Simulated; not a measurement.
## The valence band of BaHoFe2O5 as photoemission sees it

What would valence photoemission of BaHoFe2O5 look like, and what sets its shape?

Main program and level: unnamed code; DFT, PBE, plane-wave PAW, default files, scalar-relativistic, in the first sound run; inputs show where later runs differ.

This is a report of a sequence of runs, with most program output left out.

In doubt: warnings of the run leave room for a lower electronic state, so energies may not be the lowest and differences between runs may mislead; a part-filled 4f shell, where there is one, can sit in one of many states, so energies may not be the lowest and differences between runs may mislead; derivatives with an open 4f shell can jump between states, which bears on forces and vibrations.

## 1. The starting structure

The structure is tetragonal, space group P4/mmm (No. 123). Conventional cell: a = 3.926 Å, b = 3.926 Å, c = 7.562 Å, α = 90.00°, β = 90.00°, γ = 90.00°. Nearest to Ho lie 8 O at 2.41 Å. Ba has 12 O at 2.78 to 3.08 Å nearest. Nearest to Fe lie 5 O at 2.00 Å. Nearest to O lie 2 Fe at 2.00 Å and 2 Ho at 2.41 Å and 2 Ba at 3.08 Å. Nearest to O lie 2 Fe at 2.00 Å and 4 Ba at 2.78 Å. Farther neighbours and most contacts between anions are not listed.

## 2. Self-consistent run, DOS and bands

First the ground state, then the DOS by atom and shell, which the cross sections turn into spectra. The DOS is taken on a denser mesh than the density.

input.yaml

```yaml
crystal:
  lattice:
    - [3.925658, 0.0, 0.0]
    - [0.0, 3.925658, 0.0]
    - [0.0, 0.0, 7.56186]
  atoms:
    - { symbol: Ho, position: [0.0, 0.0, 0.5], spin: 4.0 }
    - { symbol: Ba, position: [0.0, 0.0, 0.0] }
    - { symbol: Fe, position: [0.5, 0.5, 0.73579], spin: 3.0 }
    - { symbol: Fe, position: [0.5, 0.5, 0.26421], spin: 3.0 }
    - { symbol: O, position: [0.0, 0.5, 0.6857] }
    - { symbol: O, position: [0.0, 0.5, 0.3143] }
    - { symbol: O, position: [0.5, 0.0, 0.6857] }
    - { symbol: O, position: [0.5, 0.0, 0.3143] }
    - { symbol: O, position: [0.5, 0.5, 0.0] }
magnetization:
  spin_polarized: true
kpoints:
  mp_grid: { grid: [6, 6, 4] }
  band_path:
    path:
      - [[0.0, 0.0, 0.0], [0.0, 0.5, 0.0], [0.5, 0.5, 0.0], [0.0, 0.0, 0.0], [0.0, 0.0, 0.5], [0.0, 0.5, 0.5], [0.5, 0.5, 0.5], [0.0, 0.0, 0.5]]
      - [[0.0, 0.5, 0.0], [0.0, 0.5, 0.5]]
      - [[0.5, 0.5, 0.0], [0.5, 0.5, 0.5]]
    npoints: 10
scf:
  occupations: { method: fermi_dirac, width: 0.02 }
  n_extra_bands: 22
hamiltonian:
  xc: pbe
  pseudopotentials: { kind: paw }
output:
  forces: true
  stress: true
  dos:
    projected: true
    de: 0.05
    e_range: [-30, 12]
    nscf_kmesh: { grid: [10, 10, 6] }
  fatbands: true
  write_density: true
  write_potential: true
  elf: true
  volumetric_format: npy
```

The run is started by

```
dft run input.yaml --threads 4 --pin off --max-ram 8192MiB --backend cpu --events-out ev --progress --plain --runs-dir out
```

Wall time 3.2 min (4 threads of Arm Neoverse V1, shared host); peak memory 1.2 GiB; 12 min of CPU time.

Numbers from this step:

| Quantity | Value |
| --- | --- |
| free energy | -29073.6827 eV |
| energy at zero smearing | -29073.6787 eV |
| smearing term TS | 0.008117 eV |
| Fermi energy | 12.93 eV |
| magnetization | 12.00 μB |
| absolute magnetization | 12.07 μB |
| symmetry operations | 8 |
| pressure | -0.2154 GPa |
| zero of energy | Fermi level |
| share of occupied states in no projected shell | 0.0084 of the occupied states in the window |
| DOS at the Fermi level | 7.457 states/eV/cell |

The electronic bands at the labelled points (eV, zero at the Fermi level; # counts the bands kept):

| point | up #29 | up #30 | up #31 | up #32 | down #19 | down #20 | down #21 | down #22 |
| --- | --- | --- | --- | --- | --- | --- | --- | --- |
| Γ | -1.67 | -1.65 | -1.60 | -0.58 | -0.48 | -0.27 | 0.00 | 0.04 |
| halfway | -1.76 | -1.37 | -1.18 | -0.36 | -0.03 | 0.04 | 0.08 | 0.09 |
| X | -1.83 | -1.44 | -1.21 | -0.40 | -0.16 | 0.12 | 0.26 | 0.33 |
| halfway | -1.89 | -0.67 | 0.15 | 0.26 | -0.40 | 0.12 | 0.22 | 0.31 |
| M | -1.83 | -0.96 | 0.99 | 1.08 | -0.80 | 0.22 | 0.31 | 0.32 |
| halfway | -2.08 | -0.49 | -0.23 | -0.12 | -0.17 | 0.06 | 0.10 | 0.19 |
| Γ | -1.67 | -1.65 | -1.60 | -0.58 | -0.48 | -0.27 | 0.00 | 0.04 |
| halfway | -1.68 | -1.66 | -1.66 | -0.73 | -0.46 | -0.29 | -0.01 | 0.04 |
| Z | -1.71 | -1.69 | -1.67 | -0.90 | -0.45 | -0.31 | -0.02 | 0.03 |
| halfway | -1.79 | -1.51 | -0.99 | -0.81 | -0.16 | 0.02 | 0.10 | 0.18 |
| R | -1.84 | -1.44 | -1.00 | -1.00 | 0.07 | 0.10 | 0.25 | 0.36 |
| halfway | -1.82 | -1.42 | 0.09 | 0.30 | -0.25 | 0.10 | 0.29 | 0.32 |
| A | -1.84 | -1.84 | 0.99 | 1.08 | -0.37 | 0.10 | 0.29 | 0.31 |
| halfway | -1.79 | -1.07 | -0.32 | -0.06 | -0.19 | -0.16 | 0.24 | 0.36 |
| Z | -1.71 | -1.69 | -1.67 | -0.90 | -0.45 | -0.31 | -0.02 | 0.03 |
| jump to X | -1.83 | -1.44 | -1.21 | -0.40 | -0.16 | 0.12 | 0.26 | 0.33 |
| halfway | -1.84 | -1.44 | -1.18 | -0.61 | -0.03 | 0.10 | 0.25 | 0.34 |
| R | -1.84 | -1.44 | -1.00 | -1.00 | 0.07 | 0.10 | 0.25 | 0.36 |
| jump to M | -1.83 | -0.96 | 0.99 | 1.08 | -0.80 | 0.22 | 0.31 | 0.32 |
| halfway | -1.83 | -1.43 | 0.99 | 1.08 | -0.66 | 0.16 | 0.31 | 0.31 |
| A | -1.84 | -1.84 | 0.99 | 1.08 | -0.37 | 0.10 | 0.29 | 0.31 |

Of the projections kept (Ho s, Ho d, Ho f, Ba s, Fe s, Fe d, O s, O p, not projected), the largest for each band there; the rest of the weight can lie on other orbitals:

| point | up #29 | up #30 | up #31 | up #32 | down #19 | down #20 | down #21 | down #22 |
| --- | --- | --- | --- | --- | --- | --- | --- | --- |
| Γ | O p 0.64 | O p 0.64 | O p 0.55 | O p 0.54 | Fe d 0.95 | Fe d 0.86 | Fe d 0.87 | Fe d 0.87 |
| X | O p 0.63 | Fe d 0.59 | Fe d 0.53 | O p 0.51 | Fe d 0.43 | Fe d 0.90 | Ho f 0.80 | Ho f 0.84 |
| M | O p 0.86 | Fe d 0.50 | O p 0.61 | O p 0.62 | Ho f 0.95 | Ho f 0.87 | Ho f 0.98 | Ho f 0.98 |
| Γ | O p 0.64 | O p 0.64 | O p 0.55 | O p 0.54 | Fe d 0.95 | Fe d 0.86 | Fe d 0.87 | Fe d 0.87 |
| Z | O p 0.48 | O p 0.63 | O p 0.62 | Fe d 0.50 | Fe d 0.95 | Fe d 0.84 | Fe d 0.85 | Fe d 0.86 |
| R | O p 0.55 | Fe d 0.59 | Fe d 0.54 | O p 0.54 | Fe d 0.88 | Ho f 0.83 | Ho f 0.81 | Ho f 0.97 |

The DOS has structure finer than the step of the table below, so its rows give means over 2 eV, whole bins alone (the curve runs from -28.8 to 7.97 eV). Peaks (eV: height): total -12.5: 18.1, -4.9: 18.1, -2.7: 20.9, -0.8: 19.9; O 2p -4.9: 12.4, -4.4: 6.14, -4.1: 5.94, -2.7: 7.05; Fe 3d -4.9: 4.17, -2.4: 3.88, 0.0: 5.11, 0.9: 7.05; Ho 4f -3.6: 9.98, -2.7: 11.3, -0.8: 17.0, 0.3: 8.71; Ba 5p -12.5: 17.0.

* holds the states left over by the projection beside any projected weight of its own, shared among the starred shells. DOS against E, zero at the Fermi level; means over each step; 7 of 15 lines; values in states/eV/cell:

| E (eV) | total | O 2p | Fe 3d | Ho 4f | Ba 5p | Ho 5d | Fe 4s |
| --- | --- | --- | --- | --- | --- | --- | --- |
| -26 | 0 | 0 | 0 | 0 | 0 | 0 | 0 |
| -24 | 1.36 | 0.0195 | 0.00195 | 1.3e-4 | 1.8e-4 | 0.00747 | 0.00878 |
| -22 | 1.64 | 0.0269 | 0.00271 | 1.8e-4 | 3.1e-4 | 0.0107 | 0.0121 |
| -20 | 0.142 | 2.5e-4 | 0.00138 | 3.6e-5 | 8.8e-4 | 0.00183 | 0.0150 |
| -18 | 4.86 | 0.00976 | 0.111 | 0.00754 | 0.0402 | 0.243 | 0.141 |
| -16 | 0 | 0 | 0 | 0 | 0 | 0 | 0 |
| -14 | 0.0313 | 0.00218 | 3.3e-4 | 0 | 0.0283 | 2.5e-5 | 2.8e-6 |
| -12 | 2.97 | 0.0896 | 0.0151 | 5.4e-4 | 2.77 | 0.0150 | 0.00367 |
| -10 | 0 | 0 | 0 | 0 | 0 | 0 | 0 |
| -8 | 0.196 | 0.126 | 0.0153 | 9.6e-4 | 0 | 0.0247 | 0.0259 |
| -6 | 5.85 | 3.67 | 1.49 | 0.0419 | 0 | 0.255 | 0.167 |
| -4 | 9.68 | 5.13 | 1.97 | 1.98 | 0 | 0.210 | 0.0297 |
| -2 | 6.79 | 3.11 | 1.75 | 1.63 | 0 | 0.0816 | 0.0249 |
| 0 | 7.86 | 0.987 | 3.33 | 3.31 | 0 | 0.0645 | 0.0255 |
| 2 | 1.74 | 0.357 | 1.06 | 0.0176 | 0 | 0.0618 | 0.0344 |
| 4 | 3.94 | 0.358 | 0.162 | 0.00148 | 0 | 1.35 | 0.199 |
| 6 | 4.33 | 0.249 | 0.0445 | 7.9e-4 | 0 | 0.922 | 0.236 |

This run's widths, added to any smearing of the DOS itself: Gaussian 0.2 eV, Lorentzian 0.1 eV plus 0.05 an eV of depth. The intensity by binding energy, zero at the Fermi level; values in % of the maximum within 13 eV:

| binding energy (eV) | 21.2 eV | 40.8 eV | 60 eV | 1486.7 eV | 9251.7 eV |
| --- | --- | --- | --- | --- | --- |
| -1 | 0.959 | 1.17 | 1.21 | 0.666 | 0.353 |
| 0 | 10.9 | 18.7 | 24.8 | 8.94 | 1.87 |
| 1 | 23.3 | 32.1 | 40.1 | 62.0 | 9.69 |
| 2 | 46.4 | 52.7 | 54.2 | 11.7 | 2.78 |
| 3 | 86.0 | 90.8 | 89.2 | 45.7 | 8.17 |
| 4 | 67.9 | 70.9 | 69.4 | 36.7 | 6.86 |
| 5 | 97.6 | 97.4 | 89.7 | 8.87 | 4.10 |
| 6 | 63.5 | 65.4 | 62.1 | 5.55 | 4.04 |
| 7 | 17.8 | 17.6 | 16.0 | 1.95 | 2.54 |
| 8 | 3.09 | 3.33 | 2.98 | 0.763 | 1.47 |
| 9 | 1.29 | 1.70 | 1.43 | 0.724 | 1.92 |
| 10 | 0.760 | 1.43 | 1.05 | 1.02 | 3.27 |
| 11 | 0.511 | 2.08 | 1.13 | 2.25 | 8.14 |
| 12 | - | 10.1 | 3.69 | 14.1 | 53.9 |
| 13 | - | 9.51 | 3.68 | 12.9 | 49.0 |
| 14 | - | 2.09 | 1.20 | 2.45 | 8.59 |
| 15 | - | 1.50 | 1.22 | 1.56 | 4.60 |
| 16 | - | 1.97 | 2.01 | 2.00 | 4.63 |
| 17 | - | 4.76 | 5.77 | 5.05 | 8.76 |
| 18 | - | 18.0 | 23.6 | 19.7 | 29.0 |
| 19 | - | 10.2 | 12.4 | 10.9 | 19.1 |
| 20 | - | 4.51 | 3.65 | 3.98 | 12.3 |
| 21 | - | 7.21 | 3.22 | 5.11 | 24.8 |
| 22 | - | 22.9 | 7.87 | 15.0 | 82.3 |
| 23 | - | 24.4 | 8.11 | 16.0 | 88.7 |
| 24 | - | 10.3 | 3.55 | 7.00 | 38.9 |
| 25 | - | 3.35 | 1.32 | 2.79 | 16.0 |
| 26 | - | 1.73 | 0.892 | 2.69 | 17.6 |
| 27 | - | 1.34 | 1.24 | 6.12 | 44.3 |
| 28 | - | 0.856 | 0.740 | 3.37 | 24.1 |

Maxima picked by a test of local sharpness, so broad peaks and shoulders can be missing; peaks within 0.45 eV of a curve's cut are left out. Valence peaks, by row, the first 40 of 45 rows:

| photon energy (eV) | binding energy (eV) | height (% of the maximum within 13 eV) | main shell | its share (%) |
| --- | --- | --- | --- | --- |
| 21.2 | 5.85 | 66.33 | O 2p | 89.28 |
| 21.2 | 4.95 | 100 | O 2p | 91.02 |
| 21.2 | 3.65 | 67.11 | O 2p | 85.53 |
| 21.2 | 2.75 | 91.28 | O 2p | 87.61 |
| 21.2 | 0.85 | 27.06 | O 2p | 62.52 |
| 40.8 | 23.05 | 24.48 | Ho 5p | 95.43 |
| 40.8 | 22.25 | 24.76 | Ho 5p | 94.48 |
| 40.8 | 18.2 | 19.23 | O 2s | 85.05 |
| 40.8 | 12.5 | 18.51 | Ba 5p | 84.66 |
| 40.8 | 5.9 | 67.51 | O 2p | 80.47 |
| 40.8 | 4.95 | 100 | O 2p | 83.8 |
| 40.8 | 4.2 | 73.88 | O 2p | 81.16 |
| 40.8 | 3.65 | 74.25 | O 2p | 71.17 |
| 40.8 | 2.75 | 98.57 | O 2p | 74.69 |
| 40.8 | 0.85 | 39.36 | Ho 4f | 41.21 |
| 40.8 | 0.15 | 26.17 | Fe 3d | 61.41 |
| 60 | 22.25 | 8.446 | Ho 5p | 81.33 |
| 60 | 18.2 | 25.06 | O 2s | 91.71 |
| 60 | 12.5 | 6.577 | Ba 5p | 59.25 |
| 60 | 5.9 | 63.66 | O 2p | 70 |
| 60 | 4.95 | 92.32 | O 2p | 74.46 |
| 60 | 4.15 | 70.56 | O 2p | 69.06 |
| 60 | 3.65 | 77.32 | O 2p | 56.06 |
| 60 | 2.75 | 100 | O 2p | 60.4 |
| 60 | 0.85 | 51.93 | Ho 4f | 53.49 |
| 60 | 0.15 | 34.15 | Fe 3d | 72.45 |
| 1487 | 27.2 | 6.577 | Ba 5s | 89.51 |
| 1487 | 23.05 | 16.04 | Ho 5p | 93.85 |
| 1487 | 22.25 | 16.25 | Ho 5p | 92.74 |
| 1487 | 18.2 | 21.02 | O 2s | 90.47 |
| 1487 | 12.5 | 26.08 | Ba 5p | 96.41 |
| 1487 | 3.65 | 62.95 | Ho 4f | 94.16 |
| 1487 | 2.75 | 73.67 | Ho 4f | 93.95 |
| 1487 | 0.85 | 100 | Ho 4f | 97.83 |
| 1487 | 0.1 | 11.81 | Ho 4f | 66.35 |
| 9252 | 27.2 | 47.85 | Ba 5s | 93.29 |
| 9252 | 23.1 | 89.23 | Ho 5p | 97.08 |
| 9252 | 22.3 | 89.28 | Ho 5p | 97.13 |
| 9252 | 18.25 | 31.16 | O 2s | 77.04 |
| 9252 | 12.5 | 100 | Ba 5p | 98.36 |

The intensity has structure finer than the step of the table below, so its rows give means over 1 eV, whole bins alone (the curve runs from -28.8 to 1.38 eV). Peaks (eV: height): Fe L-alpha -2.5: 99.9, -0.3: 63.1; O K -4.8: 99.9, -2.8: 97.6; O K, E along x -4.9: 91.2, -2.8: 101; O K, E along y -4.9: 91.2, -2.8: 101; O K, E along z -4.8: 119.

Shapes are the site's partial DOS without matrix elements, which overweights lines from ligand s bands. Intensity against emission energy less the core level's binding energy, zero at the Fermi level; means over each step; values in % of the unpolarised maximum:

| emission energy less the core level's binding energy (eV) | Fe L-alpha | O K | O K, E along x | O K, E along y | O K, E along z |
| --- | --- | --- | --- | --- | --- |
| -28 | 0.130 | 0.133 | 0.149 | 0.149 | 0.102 |
| -27 | 0.153 | 0.175 | 0.198 | 0.198 | 0.130 |
| -26 | 0.158 | 0.139 | 0.150 | 0.150 | 0.118 |
| -25 | 0.183 | 0.162 | 0.166 | 0.166 | 0.155 |
| -24 | 0.248 | 0.326 | 0.326 | 0.326 | 0.326 |
| -23 | 0.341 | 0.571 | 0.584 | 0.584 | 0.544 |
| -22 | 0.404 | 0.557 | 0.591 | 0.591 | 0.488 |
| -21 | 0.495 | 0.301 | 0.323 | 0.323 | 0.256 |
| -20 | 0.924 | 0.213 | 0.219 | 0.219 | 0.200 |
| -19 | 2.54 | 0.271 | 0.267 | 0.267 | 0.277 |
| -18 | 3.85 | 0.318 | 0.309 | 0.309 | 0.336 |
| -17 | 1.87 | 0.261 | 0.262 | 0.262 | 0.259 |
| -16 | 0.848 | 0.272 | 0.280 | 0.280 | 0.257 |
| -15 | 0.671 | 0.350 | 0.365 | 0.365 | 0.320 |
| -14 | 0.761 | 0.617 | 0.660 | 0.660 | 0.530 |
| -13 | 1.21 | 1.74 | 1.88 | 1.88 | 1.44 |
| -12 | 1.34 | 1.69 | 1.83 | 1.83 | 1.42 |
| -11 | 1.29 | 0.968 | 1.03 | 1.03 | 0.851 |
| -10 | 1.73 | 1.18 | 1.25 | 1.25 | 1.03 |
| -9 | 2.82 | 1.97 | 2.15 | 2.15 | 1.62 |
| -8 | 6.45 | 5.61 | 6.66 | 6.66 | 3.50 |
| -7 | 25.9 | 25.2 | 30.2 | 30.2 | 15.1 |
| -6 | 66.4 | 66.3 | 71.0 | 71.0 | 56.9 |
| -5 | 81.4 | 94.7 | 88.2 | 88.2 | 108 |
| -4 | 78.2 | 85.6 | 78.9 | 78.9 | 99.1 |
| -3 | 92.9 | 93.1 | 94.7 | 94.7 | 89.9 |
| -2 | 81.8 | 55.9 | 57.7 | 57.7 | 52.2 |
| -1 | 53.6 | 20.4 | 16.6 | 16.6 | 27.9 |
| 0 | 48.7 | 9.30 | 8.15 | 8.15 | 11.2 |

Sums over each group's atoms; left-over states aren't shared out by site. Site centres, by row:

| group | element | shell | occupied states | centre of occupied part (eV) | centre up to the window's top (eV) |
| --- | --- | --- | --- | --- | --- |
| Ho1 | Ho | 6s | 0.3686 | -11.86 | -2.411 |
| Ho1 | Ho | 5p | 5.506 | -22.68 | -22.68 |
| Ho1 | Ho | 6p | 0.4716 | -15.36 | -14.77 |
| Ho1 | Ho | 5d | 1.823 | -9.276 | 2.577 |
| Ho1 | Ho | 4f | 10.24 | -2.589 | -1.78 |
| Ba2 | Ba | 5s | 1.868 | -27.23 | -27.23 |
| Ba2 | Ba | 6s | 0.3641 | -12.18 | 0.7405 |
| Ba2 | Ba | 5p | 5.688 | -12.57 | -12.57 |
| Fe3 | Fe | 4s | 0.8986 | -11.38 | -1.442 |
| Fe3 | Fe | 3d | 12.61 | -3.707 | -1.927 |
| O5 | O | 2s | 7.018 | -17.85 | -15.42 |
| O5 | O | 2p | 20.06 | -4.269 | -3.281 |
| O9 | O | 2s | 1.855 | -17.63 | -16.32 |
| O9 | O | 2p | 5.23 | -4.055 | -3.341 |

Window up to 8.0 eV. Shell moments, by row:

| element | shell | occupied states an atom | centre of occupied part (eV) | rms width of occupied part (eV) | centre up to the window's top (eV) | rms width up to the window's top (eV) |
| --- | --- | --- | --- | --- | --- | --- |
| Ho | 6s | 0.3686 | -11.86 | 7.568 | -2.411 | 9.813 |
| Ho | 5p | 5.506 | -22.68 | 0.567 | -22.68 | 0.567 |
| Ho | 6p | 0.4716 | -15.36 | 5.573 | -14.77 | 6.472 |
| Ho | 5d | 1.823 | -9.276 | 7.151 | 2.577 | 7.049 |
| Ho | 4f | 10.24 | -2.589 | 1.411 | -1.78 | 1.809 |
| Ba | 5s | 1.868 | -27.23 | 0.04542 | -27.23 | 0.04542 |
| Ba | 6s | 0.3641 | -12.18 | 8.274 | 0.7405 | 9.266 |
| Ba | 5p | 5.688 | -12.57 | 0.7504 | -12.57 | 0.7504 |
| Ba | 6p/5d* | 0.4577 | -3.861 | 1.437 | 5.053 | 3.288 |
| Fe | 4s | 0.4493 | -11.38 | 7.179 | -1.442 | 9.593 |
| Fe | 4p* | 0.2345 | -3.933 | 3.01 | 5.492 | 2.758 |
| Fe | 3d | 6.303 | -3.707 | 2.827 | -1.927 | 3.31 |
| O | 2s | 1.774 | -17.8 | 2.96 | -15.6 | 7.319 |
| O | 2p | 5.059 | -4.224 | 2.15 | -3.293 | 3.33 |

Shapes are the site's partial DOS without matrix elements, which overweights lines from ligand s bands. Emission peaks, by row:

| line | energy (eV) | height (%) |
| --- | --- | --- |
| Fe L-alpha | -4.85 | 84.27 |
| Fe L-alpha | -2.5 | 100 |
| Fe L-alpha | -0.35 | 63.19 |
| O K | -4.85 | 100 |
| O K | -2.85 | 97.74 |
| O K, E along x | -4.95 | 91.23 |
| O K, E along x | -2.8 | 101 |
| O K, E along y | -4.95 | 91.23 |
| O K, E along y | -2.8 | 101 |
| O K, E along z | -4.8 | 118.9 |
| O K, E along z | -3.05 | 92.41 |
| O K, E along z | -0.9 | 29.39 |

Spin density in the ac plane at fractional y = 0.000, with atoms of Ho and Ba and O within 0.2 Å of it.

Ten even steps from '_' (0 e/Å³) to '@' (10 e/Å³), each cell a mean:
```
____________________________
____________________________
____________________________
____________________________
____________________________
____________________________
____________________________
____________________________
____________________________
____________________________
==::____________________..--
@@++..__________________::**
**--____________________..==
..________________________..
____________________________
____________________________
____________________________
____________________________
____________________________
____________________________
____________________________
____________________________
____________________________
____________________________
```
Columns run along a (3.9 Å), rows up along c (7.6 Å). Atoms in or near the plane, at fractional coordinates: Ho at (0.00, 0.50), Ba at (0.00, 0.00), O at (0.50, 0.69), O at (0.50, 0.31).

Electrostatic potential energy in the ac plane at fractional y = 0.000, with atoms of Ho and Ba and O within 0.2 Å of it. With pseudopotentials it is smooth inside the atoms' cores, unlike the true potential.

Ten even steps from '0' (-41 eV) to '9' (15 eV), each cell a mean:
```
12357999987421
23468999997532
45689999998765
78899999999987
99999999999999
99999854699999
99999521269999
88999410169998
67899632479876
23579987898743
00268999998510
00158999997400
00258999997410
12478999998631
55789754589865
88999510269988
99999410169999
99999743489999
99999988999999
88999999999988
56789999999876
33578999998643
12357999987422
11247999986421
```
Columns run along a (3.9 Å; values clipped at the 3rd and 97th percentile), rows up along c (7.6 Å). Atoms in or near the plane, at fractional coordinates: Ho at (0.00, 0.50), Ba at (0.00, 0.00), O at (0.50, 0.69), O at (0.50, 0.31).

Valence density in the ac plane at fractional y = 0.000, with atoms of Ho and Ba and O within 0.2 Å of it. It is the smooth field of the valence electrons, not physical close to the nuclei.

Ten steps, logarithmic in the rise over the least value, from '_' (0 e/Å³) to '@' (28 e/Å³), each cell a mean:
```
::------..__________::----::
------::..__________..::----
----::..______________..::--
......__________________....
__________..::::....________
________..--==++==::..______
______..::==******==::______
______..::++**##**==::..____
::::....::==++**++--......::
++++--....::------::..::==++
%%##++--..............--**%%
@@%%**--..__________::==##@@
@@%%**--..____..__....==**%%
##**==::....::::::....::++**
----::..::--==++==--....::--
....__..::==******==::..__..
______..::++**##**==::______
________::--++++++--..______
________..::----::..________
....________......________..
::::....______________..::::
------::..__________..::----
::----::..__________::------
..::----..__________::----::
```
Columns run along a (3.9 Å), rows up along c (7.6 Å). Atoms in or near the plane, at fractional coordinates: Ho at (0.00, 0.50), Ba at (0.00, 0.00), O at (0.50, 0.69), O at (0.50, 0.31).

Recipe: projected DOS times atomic cross section and asymmetry factor (linear light, 0° from the polarisation), occupied states only, Fermi edge at 20 K, a Lorentzian width of 0.1 eV growing by 0.05 eV per eV of binding energy, and a resolution of 0.2 eV. Curves are cut 10 eV under the photon energy, above any shell that the free atom's threshold puts out of reach, or at the lower edge of the window: 11.2 eV at 21.2 eV, 28.9 eV at 40.8 eV, 28.9 eV at 60 eV, 28.9 eV at 1486.7 eV and 28.9 eV at 9251.7 eV. A star in tables and legends marks shells that hold the states left over by the projection (0.8 % of the filled ones), a stand-in for orbitals that the files don't project on. Matrix elements of the solid and inelastic losses aren't modelled, nor non-dipole terms, which matter above 3 keV.

(Part 1 of 3 ends here.)

[Logs are printed without paths, hosts, clocks, repeated set-up lines and the standing remarks that a program may print on its own settings, such as how far it seeks lower states.]

[Hosts, paths, dates, database ids (printed as entryN), source tags and the programs' standing remarks are cut or masked in the printed files.]

[Maps of the electrostatic potential energy from the program leave out the sawtooth potential of an applied field or a dipole correction, so their vacuum need not be flat; work functions include it.]

[Peak lists hold at most the 14 tallest peaks of each spectrum; further lines can be left out.]
